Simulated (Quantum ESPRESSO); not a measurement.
# ZnCd3Te4 (ordered alloy, x = 0.25, cubic ordering, run in its primitive cell, cell built by hand): band edges, effective masses and transport

How do electrons and holes move in ZnCd3Te4 (ordered alloy, x = 0.25, cubic ordering, run in its primitive cell, cell built by hand)? Find the band edges, their curvature and the transport coefficients against doping.

Program: Quantum ESPRESSO 7.5. Level of theory: DFT PBEsol, scalar-relativistic, plane waves, GBRV ultrasoft pseudopotentials. Results are calculated unless marked as measured.

The structure was built from a prototype and need not be the compound's stable phase.

## (1) The structure

Symmetry: P-43m, No. 215, cubic system. Conventional cell: a = 6.387 Å, b = 6.387 Å, c = 6.387 Å, α = 90.00°, β = 90.00°, γ = 90.00°. Zn has 4 Te at 2.77 Å nearest. Cd has 4 Te at 2.77 Å nearest. Nearest to Te lie 1 Zn at 2.77 Å and 3 Cd at 2.77 Å. Farther neighbours and most contacts between anions are not listed.

Structure file:

```cif
data_structure
_symmetry_space_group_name_H-M 'P 1'
_symmetry_Int_Tables_number 1
_cell_length_a 6.3872
_cell_length_b 6.3872
_cell_length_c 6.3872
_cell_angle_alpha 90.000
_cell_angle_beta 90.000
_cell_angle_gamma 90.000
_cell_volume 260.58
loop_
_atom_site_label
_atom_site_type_symbol
_atom_site_fract_x
_atom_site_fract_y
_atom_site_fract_z
_atom_site_occupancy
Zn1 Zn 0.00000 0.00000 0.00000 1
Cd2 Cd 0.00000 0.50000 0.50000 1
Cd3 Cd 0.50000 0.00000 0.50000 1
Cd4 Cd 0.50000 0.50000 0.00000 1
Te5 Te 0.25000 0.25000 0.25000 1
Te6 Te 0.25000 0.75000 0.75000 1
Te7 Te 0.75000 0.25000 0.75000 1
Te8 Te 0.75000 0.75000 0.25000 1
```

## (2) A first look on a coarse mesh

A cheap first run: it tells metal from semiconductor and sets the mesh and the occupations of what follows.

File probe.in:

```
&CONTROL
  calculation = 'scf'
  prefix      = 'x'
  outdir      = './tmp'
  pseudo_dir  = './pseudo'
  tprnfor     = .true.
  tstress     = .true.
  verbosity   = 'high'
/
&SYSTEM
  ibrav       = 0
  nat         = 8
  ntyp        = 3
  ecutwfc     = 45.0
  ecutrho     = 270.0
  occupations = 'smearing'
  smearing    = 'gaussian'
  degauss     = 0.01
/
&ELECTRONS
  conv_thr         = 1.0d-07
  mixing_beta      = 0.7
  electron_maxstep = 100
/
ATOMIC_SPECIES
 Zn     65.3800  Zn.upf
 Cd    112.4140  Cd.upf
 Te    127.6000  Te.upf
CELL_PARAMETERS angstrom
     6.387250000    0.000000000    0.000000000
     0.000000000    6.387250000    0.000000000
     0.000000000    0.000000000    6.387250000
ATOMIC_POSITIONS crystal
 Zn     0.000000000   0.000000000   0.000000000
 Cd     0.000000000   0.500000000   0.500000000
 Cd     0.500000000   0.000000000   0.500000000
 Cd     0.500000000   0.500000000   0.000000000
 Te     0.250000000   0.250000000   0.250000000
 Te     0.250000000   0.750000000   0.750000000
 Te     0.750000000   0.250000000   0.750000000
 Te     0.750000000   0.750000000   0.250000000
K_POINTS automatic
 4 4 4 0 0 0
```

Run with:

```
OMP_NUM_THREADS=1 mpirun -n 4 pw.x -nk 4 -in probe.in > probe.out
```

The program printed:

```text
Program PWSCF v.7.5

     This program is part of the open-source Quantum ESPRESSO suite
     for quantum simulation of materials; please cite
         "P. Giannozzi et al., J. Phys.:Condens. Matter 21 395502 (2009);
         "P. Giannozzi et al., J. Phys.:Condens. Matter 29 465901 (2017);
         "P. Giannozzi et al., J. Chem. Phys. 152 154105 (2020);
     in publications or presentations arising from this work. More details at

     Message from routine setup:
     using ibrav=0 with symmetry is DISCOURAGED, use correct ibrav instead

     G-vector sticks info
     --------------------
     sticks:   dense  smooth     PW     G-vecs:    dense   smooth      PW
     Sum        3125    2085    593               131827    71711   11019

     Using Slab Decomposition

     bravais-lattice index     =            0
     lattice parameter (alat)  =      12.0702  a.u.
     unit-cell volume          =    1758.4837 (a.u.)^3
     number of atoms/cell      =            8
     number of atomic types    =            3
     number of electrons       =        80.00
     number of Kohn-Sham states=           48
     kinetic-energy cutoff     =      45.0000  Ry
     charge density cutoff     =     270.0000  Ry
     scf convergence threshold =      1.0E-07
     mixing beta               =       0.7000
     number of iterations used =            8  plain     mixing
     Exchange-correlation= SLA  PW   PSX  PSC
                           (   1   4  10   8   0   0   0)

     celldm(1)=  12.070153  celldm(2)=   0.000000  celldm(3)=   0.000000
     celldm(4)=   0.000000  celldm(5)=   0.000000  celldm(6)=   0.000000

     crystal axes: (cart. coord. in units of alat)
               a(1) = (   1.000000   0.000000   0.000000 )
               a(2) = (   0.000000   1.000000   0.000000 )
               a(3) = (   0.000000   0.000000   1.000000 )

     reciprocal axes: (cart. coord. in units 2 pi/alat)
               b(1) = (  1.000000  0.000000  0.000000 )
               b(2) = (  0.000000  1.000000  0.000000 )
               b(3) = (  0.000000  0.000000  1.000000 )

     PseudoPot. # 1 for Zn read from file:
     ./pseudo/Zn.upf
     Pseudo is Ultrasoft, Zval = 20.0
     Using radial grid of  943 points,  6 beta functions with:
                l(1) =   0
                l(2) =   0
                l(3) =   1
                l(4) =   1
                l(5) =   2
                l(6) =   2
     Q(r) pseudized with  8 coefficients,  rinner =    1.100   1.100   1.100
                                                       1.100   1.100

     PseudoPot. # 2 for Cd read from file:
     ./pseudo/Cd.upf
     Pseudo is Ultrasoft + core correction, Zval = 12.0
     Using radial grid of  889 points,  6 beta functions with:
                l(1) =   0
                l(2) =   0
                l(3) =   1
                l(4) =   1
                l(5) =   2
                l(6) =   2
     Q(r) pseudized with  6 coefficients,  rinner =    1.000   1.000   1.000
                                                       1.000   1.000

     PseudoPot. # 3 for Te read from file:
     ./pseudo/Te.upf
     Pseudo is Ultrasoft + core correction, Zval =  6.0
     Using radial grid of  891 points,  5 beta functions with:
                l(1) =   0
                l(2) =   0
                l(3) =   1
                l(4) =   1
                l(5) =   2
     Q(r) pseudized with  6 coefficients,  rinner =    1.800   1.800   1.800
                                                       1.800   1.800

     atomic species   valence    mass     pseudopotential
     Zn               20.00    65.38000     Zn( 1.00)
     Cd               12.00   112.41400     Cd( 1.00)
     Te                6.00   127.60000     Te( 1.00)

     24 Sym. Ops. (no inversion) found

                                    s                        frac. trans.

      isym =  1     identity

 cryst.   s( 1) = (     1          0          0      )
                  (     0          1          0      )
                  (     0          0          1      )

 cart.    s( 1) = (  1.0000000  0.0000000  0.0000000 )
                  (  0.0000000  1.0000000  0.0000000 )
                  (  0.0000000  0.0000000  1.0000000 )

      isym =  2     180 deg rotation - cart. axis [0,0,1]

 cryst.   s( 2) = (    -1          0          0      )
                  (     0         -1          0      )
                  (     0          0          1      )

 cart.    s( 2) = ( -1.0000000  0.0000000  0.0000000 )
                  (  0.0000000 -1.0000000  0.0000000 )
                  (  0.0000000  0.0000000  1.0000000 )

      isym =  3     180 deg rotation - cart. axis [0,1,0]

 cryst.   s( 3) = (    -1          0          0      )
                  (     0          1          0      )
                  (     0          0         -1      )

 cart.    s( 3) = ( -1.0000000  0.0000000  0.0000000 )
                  (  0.0000000  1.0000000  0.0000000 )
                  (  0.0000000  0.0000000 -1.0000000 )

      isym =  4     180 deg rotation - cart. axis [1,0,0]

 cryst.   s( 4) = (     1          0          0      )
                  (     0         -1          0      )
                  (     0          0         -1      )

 cart.    s( 4) = (  1.0000000  0.0000000  0.0000000 )
                  (  0.0000000 -1.0000000  0.0000000 )
                  (  0.0000000  0.0000000 -1.0000000 )

      isym =  5     120 deg rotation - cart. axis [-1,-1,-1]

 cryst.   s( 5) = (     0          0          1      )
[...]
cart.    s( 5) = (  0.0000000  1.0000000  0.0000000 )
[...]
isym =  6     120 deg rotation - cart. axis [-1,1,1]

 cryst.   s( 6) = (     0          0         -1      )
[...]
cart.    s( 6) = (  0.0000000 -1.0000000  0.0000000 )
[...]
isym =  7     120 deg rotation - cart. axis [1,1,-1]

 cryst.   s( 7) = (     0          0         -1      )
[...]
cart.    s( 7) = (  0.0000000  1.0000000  0.0000000 )
[...]
isym =  8     120 deg rotation - cart. axis [1,-1,1]

 cryst.   s( 8) = (     0          0          1      )
[...]
cart.    s( 8) = (  0.0000000 -1.0000000  0.0000000 )
[...]
isym =  9     120 deg rotation - cart. axis [1,1,1]

 cryst.   s( 9) = (     0          1          0      )
[...]
cart.    s( 9) = (  0.0000000  0.0000000  1.0000000 )
[...]
isym = 10     120 deg rotation - cart. axis [-1,1,-1]

 cryst.   s(10) = (     0         -1          0      )
[...]
1.0000   1.0000   1.0000   1.0000   1.0000   0.9999   0.9999   0.9999
     0.0002   0.0000   0.0000   0.0000   0.0000   0.0000   0.0000   0.0000

          k = 0.0000 0.0000 0.2500 (  8954 PWs)   bands (ev):

  -119.9919 -74.3187 -74.3187 -74.3187  -6.0533  -5.5930  -5.4994  -5.4994
    -3.0314  -3.0314  -3.0123  -2.9376  -2.9376  -2.9211  -2.9087  -2.8741
    -2.8472  -2.7991  -2.7842  -2.7666  -2.5953  -2.4112  -2.4112  -1.2948
    -1.2561  -1.2502  -1.2408  -1.2408   0.7605   0.7718   1.2446   3.0018
[...]
occupation numbers
[...]
k = 0.0000 0.0000-0.5000 (  8930 PWs)   bands (ev):

[...]
occupation numbers
[...]
k = 0.0000 0.2500 0.2500 (  8944 PWs)   bands (ev):

[...]
occupation numbers
[...]
k = 0.0000 0.2500-0.5000 (  8958 PWs)   bands (ev):

[...]
occupation numbers
[...]
k = 0.0000-0.5000-0.5000 (  8956 PWs)   bands (ev):

[...]
occupation numbers
[...]
k = 0.2500 0.2500 0.2500 (  8970 PWs)   bands (ev):

[...]
occupation numbers
[...]
k = 0.2500 0.2500-0.5000 (  8986 PWs)   bands (ev):

[...]
occupation numbers
[...]
k = 0.2500-0.5000-0.5000 (  8980 PWs)   bands (ev):

[...]
occupation numbers
[...]
k =-0.5000-0.5000-0.5000 (  9008 PWs)   bands (ev):

[...]
4.3683   4.3683   4.3683   4.4202   4.4202   4.4722   4.4722   4.4722
     6.5371   7.0578   7.0578   7.0578  10.2096  10.2096  10.3086  10.3102

     occupation numbers
     1.0000   1.0000   1.0000   1.0000   1.0000   1.0000   1.0000   1.0000
     1.0000   1.0000   1.0000   1.0000   1.0000   1.0000   1.0000   1.0000
     1.0000   1.0000   1.0000   1.0000   1.0000   1.0000   1.0000   1.0000
     1.0000   1.0000   1.0000   1.0000   1.0000   1.0000   1.0000   1.0000
     1.0000   1.0000   1.0000   1.0000   1.0000   1.0000   1.0000   1.0000
     0.0000   0.0000   0.0000   0.0000   0.0000   0.0000   0.0000   0.0000

     the Fermi energy is     5.6138 ev

!    total energy              =    -910.64141077 Ry
     estimated scf accuracy    <          7.4E-09 Ry
     smearing contrib. (-TS)   =      -0.00000029 Ry
     internal energy E=F+TS    =    -910.64141049 Ry

     The total energy is F=E-TS. E is the sum of the following terms:
     one-electron contribution =    -661.17218014 Ry
     hartree contribution      =     372.94808821 Ry
     xc contribution           =    -216.30132771 Ry
     ewald contribution        =    -406.11599085 Ry

     convergence has been achieved in  14 iterations

     negative rho (up, down):  6.238E-02 0.000E+00

     Forces acting on atoms (cartesian axes, Ry/au):

     atom    1 type  1   force =     0.00000000    0.00000000    0.00000000
     atom    2 type  2   force =     0.00000000    0.00000000    0.00000000
     atom    3 type  2   force =     0.00000000    0.00000000    0.00000000
     atom    4 type  2   force =     0.00000000    0.00000000    0.00000000
     atom    5 type  3   force =    -0.01832784   -0.01832784   -0.01832784
     atom    6 type  3   force =    -0.01832784    0.01832784    0.01832784
     atom    7 type  3   force =     0.01832784   -0.01832784    0.01832784
     atom    8 type  3   force =     0.01832784    0.01832784   -0.01832784
     The non-local contrib.  to forces
     atom    1 type  1   force =     0.00000000    0.00000000    0.00000000
     atom    2 type  2   force =     0.00000000    0.00000000    0.00000000
     atom    3 type  2   force =     0.00000000    0.00000000    0.00000000
     atom    4 type  2   force =     0.00000000    0.00000000    0.00000000
     atom    5 type  3   force =     0.01515961    0.01515961    0.01515961
     atom    6 type  3   force =     0.01515961   -0.01515961   -0.01515961
     atom    7 type  3   force =    -0.01515961    0.01515961   -0.01515961
     atom    8 type  3   force =    -0.01515961   -0.01515961    0.01515961
     The ionic contribution  to forces
[...]
The local contribution  to forces
[...]
The core correction contribution to forces
[...]
The Hubbard contrib.    to forces
[...]
The SCF correction term to forces
     atom    1 type  1   force =    -0.00000000    0.00000000   -0.00000000
     atom    2 type  2   force =    -0.00000000   -0.00000000   -0.00000000
     atom    3 type  2   force =     0.00000000    0.00000000   -0.00000000
     atom    4 type  2   force =    -0.00000000    0.00000000   -0.00000000
     atom    5 type  3   force =     0.00003347    0.00003347    0.00003347
     atom    6 type  3   force =     0.00003347   -0.00003347   -0.00003347
     atom    7 type  3   force =    -0.00003347    0.00003347   -0.00003347
     atom    8 type  3   force =    -0.00003347   -0.00003347    0.00003347

     Total force =     0.063490     Total SCF correction =     0.000116

     Computing stress (Cartesian axis) and pressure

     negative rho (up, down):  6.238E-02 0.000E+00
          total   stress  (Ry/bohr**3)                   (kbar)     P=        4.91
   0.00003336   0.00000000   0.00000000            4.91        0.00        0.00
   0.00000000   0.00003336   0.00000000            0.00        4.91        0.00
   0.00000000   0.00000000   0.00003336            0.00        0.00        4.91

     kinetic stress (kbar)   7951.89      0.00      0.00
                                0.00   7951.89      0.00
                                0.00      0.00   7951.89

     local   stress (kbar)    276.37     -0.00     -0.00
                               -0.00    276.37     -0.00
                               -0.00     -0.00    276.37

     nonloc. stress (kbar)  -3738.57      0.00      0.00
                                0.00  -3738.57      0.00
                                0.00      0.00  -3738.57

     hartree stress (kbar)  10399.60     -0.00     -0.00
                               -0.00  10399.60     -0.00
                               -0.00     -0.00  10399.60

     exc-cor stress (kbar)   6268.49      0.00      0.00
                                0.00   6268.49      0.00
                                0.00      0.00   6268.49

     corecor stress (kbar)  -9828.39     -0.00     -0.00
                               -0.00  -9828.39     -0.00
                               -0.00     -0.00  -9828.39

     ewald   stress (kbar) -11324.48      0.00      0.00
                                0.00 -11324.48      0.00
                                0.00      0.00 -11324.48

     hubbard stress (kbar)      0.00      0.00      0.00
                                0.00      0.00      0.00
                                0.00      0.00      0.00

     DFT-D   stress (kbar)      0.00      0.00      0.00
[...]
XDM     stress (kbar)      0.00      0.00      0.00
[...]
dft-nl  stress (kbar)      0.00      0.00      0.00
                                0.00      0.00      0.00
                                0.00      0.00      0.00

     TS-vdW  stress (kbar)      0.00      0.00      0.00
                                0.00      0.00      0.00
                                0.00      0.00      0.00

     MDB     stress (kbar)      0.00      0.00      0.00
                                0.00      0.00      0.00
                                0.00      0.00      0.00

     3D-RISM stress (kbar)      0.00      0.00      0.00
                                0.00      0.00      0.00
                                0.00      0.00      0.00

     Writing all to output data dir ./tmp/x.save/ :
     XML data file, charge density, pseudopotentials, collected wavefunctions

   JOB DONE.
```

Wall time 60 s (4 MPI ranks of Arm Neoverse V1, shared host); peak memory 0.27 GiB.

This step gave:

* free energy: -12389.9076 eV
* energy per atom: -1548.7384 eV
* volume per atom: 32.57 Å³
* pressure: 0.4910 GPa
* gap on the ground-state mesh: 0.7181 eV

Force by atom:

| atom | x (eV/Å) | y (eV/Å) | z (eV/Å) | size |
| --- | --- | --- | --- | --- |
| Zn1 | 0.000 | 0.000 | 0.000 | 0.000 |
| Cd2 | 0.000 | 0.000 | 0.000 | 0.000 |
| Cd3 | 0.000 | 0.000 | 0.000 | 0.000 |
| Cd4 | 0.000 | 0.000 | 0.000 | 0.000 |
| Te5 | -0.471 | -0.471 | -0.471 | 0.816 |
| Te6 | -0.471 | 0.471 | 0.471 | 0.816 |
| Te7 | 0.471 | -0.471 | 0.471 | 0.816 |
| Te8 | 0.471 | 0.471 | -0.471 | 0.816 |

The cell starts near rest (0.5 GPa), and the mesh shows a gap of 0.72 eV.

[end of part 1 of 7]

[Launcher and loader lines and one remark on files are left out of these logs.]

[Logs are printed without paths, hosts, clocks, repeated set-up lines and the standing remarks that a program may print on its own settings, such as how far it seeks lower states.]

[Hosts, paths, dates, database ids (printed as entryN), source tags and the programs' standing remarks are cut or masked in the printed files.]
